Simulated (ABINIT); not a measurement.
# CsH (invented, zincblende type): electron–phonon self-energy of the band edges in ABINIT, part 3 of 3

How far do phonons shift the band edges of CsH (invented, zincblende type), and how fast does the sum over wavevectors converge?

ABINIT 10.8.3; DFT PBEsol, scalar-relativistic, plane waves, PseudoDojo norm-conserving pseudopotentials.

So far. Step 8 (The electron–phonon self-energy, k-mesh 16×16×16, fine …): On the mass shell the zero-point shift moves by +6 meV from the mesh before. The relaxed cell has a = 6.849 Å (conventional setting).

**12. Bands for the sum**

A run of this session that gave no result, listed at the end.

The input, nscf24_15.abi:

```
# bands on the mesh of the sum
iscf -2
getden_filepath "gso_DEN"
tolwfr 1.0d-16
nbdbuf 4
prtwf 1

# basis, mesh and filling
ecut 36.0
ngkpt 24 24 24
nshiftk 1
shiftk 0.0 0.0 0.0
istwfk *1
occopt 1
nband 19
nstep 100
diemac 9.0
prtebands 0
prtgsr 0

# cell and atoms
acell 9.152497127 9.152497127 9.152497127
rprim 
    -0.7071067812 0.0 0.7071067812
    0.0 0.7071067812 0.7071067812
    -0.7071067812 0.7071067812 0.0
ntypat 2
znucl 55 1
natom 2
typat 1 2
xred 
    0.0 0.0 0.0
    0.25 0.25 0.25
pp_dirpath "./pseudo"
pseudos "Cs.upf, H.upf"
```

Run with:

```sh
$ OMP_NUM_THREADS=1 mpirun -n 4 abinit nscf24_15.abi > nscf24_15.log
```

The program printed:

```text
- input  file    -> nscf24_15.abi
- output file    -> nscf24_15.abo
- root for input  files -> nscf24_15i
- root for output files -> nscf24_15o

 Symmetries : space group F-4 3 m (#216); Bravais cF (face-center cubic)
================================================================================
 Values of the parameters that define the memory need of the present run
     intxc =       0    ionmov =       0      iscf =      -2    lmnmax =       8
     lnmax =       8     mgfft =      50  mpssoang =       4    mqgrid =    3001
     natom =       2  nloc_mem =       1    nspden =       1   nspinor =       1
    nsppol =       1      nsym =      24    n1xccc =    2501    ntypat =       2
    occopt =       1   xclevel =       2
-    mband =          19        mffmem =           1         mkmem =         104
       mpw =        5645          nfft =      125000          nkpt =         413
================================================================================
================================================================================

--------------------------------------------------------------------------------
------------- Echo of variables that govern the present computation ------------
--------------------------------------------------------------------------------
-
- outvars: echo of selected default values
-   iomode0 =  0 , fftalg0 =312 , wfoptalg0 =  0
-
- outvars: echo of global parameters not present in the input file
-  max_nthreads =    1
-
 -outvars: echo values of preprocessed input variables --------
            acell      9.1524971270E+00  9.1524971270E+00  9.1524971270E+00 Bohr
              amu      1.32905430E+02  1.00794000E+00
           diemac      9.00000000E+00
             ecut      3.60000000E+01 Hartree
-          fftalg         312
             iscf          -2
           istwfk        1    0    0    0    0    0    0    0    0    0
                         0    0    1    0    0    0    0    0    0    0
                         0    0    0    0    0    0    0    0    0    0
                         0    0    0    0    0    0    0    0    0    0
                         0    0    0    0    0    0    0    0    0    0
                       outvar_i_n : Printing only first  50 k-points.
              ixc     -116133
              kpt      0.00000000E+00  0.00000000E+00  0.00000000E+00
                       4.16666667E-02  0.00000000E+00  0.00000000E+00
                       8.33333333E-02  0.00000000E+00  0.00000000E+00
                       1.25000000E-01  0.00000000E+00  0.00000000E+00
                       [...]
                       outvar_i_n : Printing only first  50 k-points.
         kptrlatt       24    0    0      0   24    0      0    0   24
          kptrlen      2.19659931E+02
P           mkmem         104
            natom           2
            nband          19
           nbdbuf           4
[...]
spgroup         216
           symrel      1  0  0   0  1  0   0  0  1       0 -1  1   0 -1  0   1 -1  0
                      -1  0  0  -1  0  1  -1  1  0       0  1 -1   1  0 -1   0  0 -1
                      -1  0  0  -1  1  0  -1  0  1       0 -1  1   1 -1  0   0 -1  0
                       1  0  0   0  0  1   0  1  0       0  1 -1   0  0 -1   1  0 -1
                       [...]
           tolwfr      1.00000000E-16
            typat      1  2
              wtk        0.00007    0.00058    0.00058    0.00058    0.00058    0.00058
                         0.00058    0.00058    0.00058    0.00058    0.00058    0.00058
                         0.00029    0.00043    0.00174    0.00174    0.00174    0.00174
                         0.00174    0.00174    0.00174    0.00174    0.00174    0.00174
                       [...]
                       outvars : Printing only first  50 k-points.
           xangst      0.0000000000E+00  0.0000000000E+00  0.0000000000E+00
[...]
xcart      0.0000000000E+00  0.0000000000E+00  0.0000000000E+00
[...]
xred      0.0000000000E+00  0.0000000000E+00  0.0000000000E+00
                       2.5000000000E-01  2.5000000000E-01  2.5000000000E-01
            znucl       55.00000    1.00000

================================================================================

 chkinp: Checking input parameters for consistency.

================================================================================
== DATASET  1 ==================================================================
-   mpi_nproc: 4, omp_nthreads: 1 (-1 if OMP is not activated)

--- !DatasetInfo
iteration_state: {dtset: 1, }
dimensions: {natom: 2, nkpt: 413, mband: 19, nsppol: 1, nspinor: 1, nspden: 1, mpw: 5645, }
cutoff_energies: {ecut:  36.0, pawecutdg:  -1.0, }
electrons: {nelect:   1.00000000E+01, charge:   0.00000000E+00, occopt:   1.00000000E+00, tsmear:   1.00000000E-02, }
meta: {optdriver: 0, ionmov: 0, optcell: 0, iscf: -2, paral_kgb: 0, }
...

 mkfilename: getden from: gso_DEN

 Real(R)+Recip(G) space primitive vectors, cartesian coordinates (Bohr,Bohr^-1):
 R(1)= -6.4717928  0.0000000  6.4717928  G(1)= -0.0772583 -0.0772583  0.0772583
 R(2)=  0.0000000  6.4717928  6.4717928  G(2)=  0.0772583  0.0772583  0.0772583
 R(3)= -6.4717928  6.4717928  0.0000000  G(3)= -0.0772583  0.0772583 -0.0772583
 Unit cell volume ucvol=  5.4213046E+02 bohr^3
 Angles (23,13,12)=  6.00000000E+01  6.00000000E+01  6.00000000E+01 degrees

 getcut: wavevector=  0.0000  0.0000  0.0000  ngfft=  50  50  50
         ecut(hartree)=     36.000   => boxcut(ratio)=   2.02343

--- Pseudopotential description ------------------------------------------------
- pspini: atom type   1  psp file is ./pseudo/Cs.upf

- pspini: atom type   2  psp file is ./pseudo/H.upf
- pspatm: opening atomic psp file    ./pseudo/H.upf
- H Generated using ONCVPSP code by D. R. Hamann
-  1.00000   1.00000  180301                  znucl, zion, pspdat
12 -116133 1 -1 1180                          pspcod,pspxc,lmax,lloc,mmax
     nproj     2     1     0     0
  pspatm : epsatm=    0.35585368
         --- l  ekb(1:nproj) -->
             0   -1.674911   -0.523609
             1   -0.494138
 pspatm: atomic psp has been read  and splines computed

--------------------------------------------------------------------------------

================================================================================
```

Run time: 10 min. Hardware: 4 MPI ranks of Arm Neoverse V1, shared host; peak memory 0.06 GiB.

The run was cut off at its time limit.

**13. Summary of results**

```json
{
 "Kohn–Sham gap": "2.72 eV",
 "zero-point shift of the gap, 4×4×4 wavevectors": "-549 meV on the mass shell, -417 meV linearised",
 "zero-point shift of the gap, 8×8×8 wavevectors": "-463 meV on the mass shell, -277 meV linearised",
 "zero-point shift of the gap, 16×16×16 wavevectors": "-457 meV on the mass shell, -216 meV linearised",
 "shift at 300 K, densest mesh": "-586 meV"
}
```

In words: Zero-point motion shifts the gap of CsH (invented, zincblende type) by -457 meV on the densest mesh, 17 % of the Kohn–Sham gap, and heating to 300 K adds -129 meV. The cell is of space group F-43m. On the densest mesh the valence top moves by +284 meV and the conduction bottom by -173 meV at 0 K. The last refinement of the mesh changed the shift by +6 meV, which is small against the shift. A quasiparticle weight far from one shows that the linearised equation is unreliable here; the on-shell value is the steadier one. Without the analytic Fröhlich term at the zone centre the densest mesh gives -362 meV against -457 meV with it. The difference is the size of the analytic term on this mesh. Thermal expansion and anharmonic terms are left out, and cutoffs and meshes are modest. On the mass shell means the self-energy taken at the Kohn–Sham level; linearised means that value times the weight Z. Spin–orbit coupling is left out, which can shift and split bands of the heavier elements. The structure was built on a prototype and is not known to exist; its stability against other structures was not tested.

[Launcher and loader lines and one remark on files are left out of these logs.]

[Logs are printed without paths, hosts, clocks, repeated set-up lines and the standing remarks that a program may print on its own settings, such as how far it seeks lower states.]

[Hosts, paths, dates, database ids (printed as entryN), source tags and the programs' standing remarks are cut or masked in the printed files.]
